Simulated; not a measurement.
# (CdS)2(CdSe)1 [001] superlattice, started as zinc blende: phonon inputs changed, part 2 of 2

Which inputs matter for the phonons of (CdS)2(CdSe)1 [001] superlattice, started as zinc blende, and which break the run?

DFT PBEsol, scalar-relativistic, plane waves, PAW.

So far: The structure; Zone-centre response.

The structure was built from a prototype and need not be the compound's stable phase.

## (2) Zone-centre response (continued)

Without the LO-TO term. Patterns of degenerate modes are one choice out of their space. The modes at Γ (shares of kinetic energy by element, %):

| mode | frequency (cm⁻¹) | symmetry | Cd % | S % | Se % |
| --- | --- | --- | --- | --- | --- |
| 1 | 0.0 | acoustic | 70 | 13 | 16 |
| 2 | 0.0 | acoustic | 70 | 13 | 16 |
| 3 | 0.0 | acoustic | 70 | 13 | 16 |
| 4 | 43.1 | E | 78 | 6 | 16 |
| 5 | 43.1 | E | 78 | 6 | 16 |
| 6 | 52.1 | E | 86 | 12 | 2 |
| 7 | 52.1 | E | 86 | 12 | 2 |
| 8 | 117.2 | B2 | 81 | 3 | 16 |
| 9 | 124.5 | A1 | 92 | 8 | 0 |
| 10 | 176.4 | E | 35 | 1 | 64 |
| 11 | 176.4 | E | 35 | 1 | 64 |
| 12 | 185.6 | B2 | 35 | 4 | 61 |
| 13 | 241.6 | E | 18 | 80 | 2 |
| 14 | 241.6 | E | 18 | 80 | 2 |
| 15 | 246.2 | B2 | 13 | 80 | 7 |
| 16 | 263.1 | E | 13 | 87 | 0 |
| 17 | 263.1 | E | 13 | 87 | 0 |
| 18 | 278.9 | A1 | 8 | 92 | 0 |

Displacements in mode 4 (43.1 cm⁻¹), the largest set to 1:
```
Cd1 -0.10  1.00  0.00
Cd2  0.28 -0.03  0.00
Cd3  0.09 -1.00  0.00
S4   0.46  0.22  0.00
S5   0.51 -0.31  0.00
Se6 -0.78  0.07  0.00
```

Displacements in mode 18 (278.9 cm⁻¹), the largest set to 1:
```
Cd1  0.00  0.00 -0.15
Cd2  0.00  0.00  0.00
Cd3  0.00  0.00  0.15
S4   0.00  0.00  1.00
S5   0.00  0.00 -1.00
Se6  0.00  0.00  0.00
```

Before it was imposed, the acoustic sum rule was missed by 3.9e-5 eV/Å² and the charge sum rule by 0.010 e. Small misses are needed for a sound result but don't prove that mesh and cutoff are converged. The lowest optical mode is real, 43.1 cm⁻¹.

The log warns of the k mesh: “the force constants stand on the 8×8×8 k-mesh, whose period is 9.01 times the interband length at k = (0.0000, 0.0000, 0.0000), direct gap 0.777 eV, under 14: take them and everything formed from them as unconverged”.

## (3) Test: a key typed from memory

The change under test: a key typed from memory. Against the base run the input also has no field response, no Raman tensors and a cap on SCF iterations.

The input, input.yaml:

```yaml
crystal:
  lattice:
    - [2.9555293223, 2.9555293223, 0.0]
    - [-2.9555293223, 2.9555293223, 0.0]
    - [2.9555293223, 0.0, 8.8582676883]
  atoms:
    - { symbol: Cd, position: [-0.0056173596, 0.0056173596, 0.0112347193] }
    - { symbol: Cd, position: [0.3333333333, 0.6666666667, 0.3333333333] }
    - { symbol: Cd, position: [0.6722840263, 0.3277159737, 0.6554319474] }
    - { symbol: S, position: [0.4137966207, 0.0862033793, 0.1724067586] }
    - { symbol: S, position: [0.752870046, 0.747129954, 0.4942599081] }
    - { symbol: Se, position: [0.0833333333, 0.4166666667, 0.8333333333] }
kpoints:
  mp_grid: { grid: [8, 8, 8] }
hamiltonian:
  xc: pbesol
scf:
  occupations: { method: fixed }
  max_iter: 60
output:
  eigenvalues: true
phonons:
  method: dfpt
  q_mesh: [2, 2, 2]
```

Started as:

```
$ dft run input.yaml --threads 4 --pin off --max-ram 14336MiB --backend cpu --events-out ev --progress --plain --runs-dir out
```

Numbers of over 12 decimals in the logs are rounded to 6 here.

Output:

```text
Error: YAML parse error: error: line 24 column 3: unknown field `q_mesh`, expected one of method, supercell, amplitude, qpath, qmesh, interpolated_qmesh, qpoints, eigenvectors, temperatures, dr2_threshold, exx_dynamical_matrix_threshold, symmetry_images, mixed_precision, dielectric, raman, dynamical_quadrupoles, non_analytic_term, field_mesh, carrier_screening, isolated, response_accuracy, lo_to_directions, rigid_mot [...]
  --> <input>:24:3
   |
22 | phonons:
23 |   method: dfpt
24 |   q_mesh: [2, 2, 2]
   |   ^ unknown field `q_mesh`, expected one of method, supercell, amplitude, qpath, qmesh, interpolated_qmesh, qpoints, eigenvectors, temperatures, dr2_threshold, exx_dynamical_matrix_threshold, symmetry_images, mixed_precision, dielectric, raman, dynamical_quadrupoles, non_analytic_term, field_mesh, carrier_screening, isolated, response_accuracy, lo_to_directions, rigid_motions, displaced_sites, displacement_patterns, masses, electron_phonon_deformation_potentials, third_order, lattice_thermal_conductivity, electrical_resistivity, superconductivity, electron_phonon_force_constants, electron_occupations, carrier_mobility, self_consistent, thermal_expansion, commensurate_couplings
```

Elapsed: 0.02 s, on 4 threads of Arm Neoverse V2, shared host; peak memory 0.022 GiB.

The program refused the input before any cycle.

The program's message: “Error: YAML parse error: error: line 24 column 3: unknown field `q_mesh`, expected one of method, supercell, amplitude, qpath, qmesh, interpolated_qmesh, qpoints, eigenvectors, temperatures, dr2_thres …”

A key was misspelt on purpose.

## (4) Summary of results

| Quantity | Value |
| --- | --- |
| highest optical mode at the zone centre (no LO-TO term), base | 279 cm⁻¹ |
| lowest optical zone-centre mode, base | 43.1 cm⁻¹ |

What this shows: With a key typed from memory the run was refused at the start: a misspelt key. With the field response the log warns that the k mesh is coarse for the force constants too, so the frequencies may not be converged. The starting cell was built on a prototype and not taken from a measurement, so the phase need not exist. These are harmonic frequencies at zero temperature: anharmonic shifts, linewidths and thermal expansion are left out.

[Logs are printed without paths, hosts, clocks, repeated set-up lines and the standing remarks that a program may print on its own settings, such as how far it seeks lower states.]

[Hosts, paths, dates, database ids (printed as entryN), source tags and the programs' standing remarks are cut or masked in the printed files.]
